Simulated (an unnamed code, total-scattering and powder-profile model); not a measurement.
# CaGa2GeSe4: what the settings do to G(r)

Space group I-42m (no. 121), a = 7.5299 Å, c = 7.1834 Å.

```
site  atom       x       y       z
  8i    Se  0.8167  0.1833  0.1969
  2a    Ge       0       0       0
  4c    Ga     1/2       0       0
  2b    Ca       0       0     1/2
```

The structure is made up (other elements in a known structure type) and was relaxed with DFT (PBE) in that symmetry; it need not be stable.

Simulated PDF in the usual small-box form: Gaussian pair peaks weighted by bi bj/⟨b⟩² (atomic numbers for X-rays), the baseline −4πρ₀r, resolution damping and a Fourier cut at Qmax. Base settings: X-ray weights (bi = Z), Uiso Se 0.0082, Ge 0.0083, Ga 0.0067, Ca 0.0085 Å², Qmax 27 Å⁻¹, Qdamp 0.02 Å⁻¹, Qbroad 0.017 Å⁻¹, δ₂ 1 Å², r up to 8.0 Å.

Maxima of clear prominence from the shortest distance on (24 at most), r in Å (G in Å⁻²): 2.41 (0.4), 3.07 (1.2), 3.91 (3.5), 5.26 (1.2), 6.43 (3.8), 7.53 (2.6).

Change: Qmax to 12.

Maxima: 2.38 (0.2), 3.06 (0.8), 3.84 (3.2), 4.63 (-2.1), 5.31 (1.4), 6.43 (3.1), 7.52 (2.1). Against the base, the maximum nearest 2.41 Å goes from 0.4 to 0.2 Å⁻² (shells may merge or split there), the r.m.s. of G beyond 5.6 Å goes from 1.58 to 1.55, the largest change of G is -0.7 Å⁻², at 3.5 Å and the ripple well below the shortest distance goes from 0.00 to 0.08. Qmax sets the resolution: a lower cut widens all peaks alike and adds ripples of period 2π/Qmax.

Change: Qmax to 16.

Maxima: 2.39 (0.2), 3.06 (1.2), 3.92 (3.4), 5.26 (1.2), 6.44 (3.4), 7.53 (2.3). Against the base, the maximum nearest 2.41 Å goes from 0.4 to 0.2 Å⁻² (shells may merge or split there), the r.m.s. of G beyond 5.6 Å goes from 1.58 to 1.57, the largest change of G is -0.4 Å⁻², at 6.4 Å and the ripple well below the shortest distance goes from 0.00 to 0.04. Qmax sets the resolution: a lower cut widens all peaks alike and adds ripples of period 2π/Qmax.

Change: the radiation to neutrons.

Maxima: 2.41 (0.5), 3.07 (1.1), 3.91 (3.5), 5.25 (1.3), 6.43 (3.8), 7.53 (2.6). Against the base, the maximum nearest 2.41 Å goes from 0.4 to 0.5 Å⁻² (shells may merge or split there), the r.m.s. of G beyond 5.6 Å goes from 1.58 to 1.59 and the largest change of G is +0.1 Å⁻², at 6.1 Å. Distances stay, weights change with bi bj.

Change: Qdamp to 0.005.

Maxima: 2.41 (0.4), 3.07 (1.2), 3.91 (3.5), 5.26 (1.3), 6.43 (3.8), 7.53 (2.6). Against the base, the maximum nearest 2.41 Å goes from 0.4 to 0.4 Å⁻² (shells may merge or split there), the r.m.s. of G beyond 5.6 Å goes from 1.58 to 1.60 and the largest change of G is +0.0 Å⁻², at 6.4 Å. Qdamp scales G by exp(−(Qdamp r)²/2), so it lowers the near peaks least.

**Question.** One more setting was changed from the base, and the maxima became 2.41 (1.2), 3.08 (1.6), 3.92 (3.8), 5.25 (1.4), 6.43 (4.0), 7.53 (2.7). Which, and how?

Against the base, the maximum nearest 2.41 Å goes from 0.4 to 1.2 Å⁻² (shells may merge or split there), the r.m.s. of G beyond 5.6 Å goes from 1.58 to 1.63 and the largest change of G is +0.8 Å⁻², at 2.4 Å. The change: δ₂ to 4. δ₂ narrows mostly the nearest peaks, as correlated motion does.

Measured cost of a run of the study that this comes from (unnamed code, cell relaxation, PBE, CaGa2GeSe4, 8 atoms, k-mesh 5×5×5, cutoff 420 eV): 40 s on 4 threads of Arm Neoverse V2, shared host.

[Logs are printed without paths, hosts, clocks, repeated set-up lines and the standing remarks that a program may print on its own settings, such as how far it seeks lower states.]

[A formula made up here can match a known compound.]
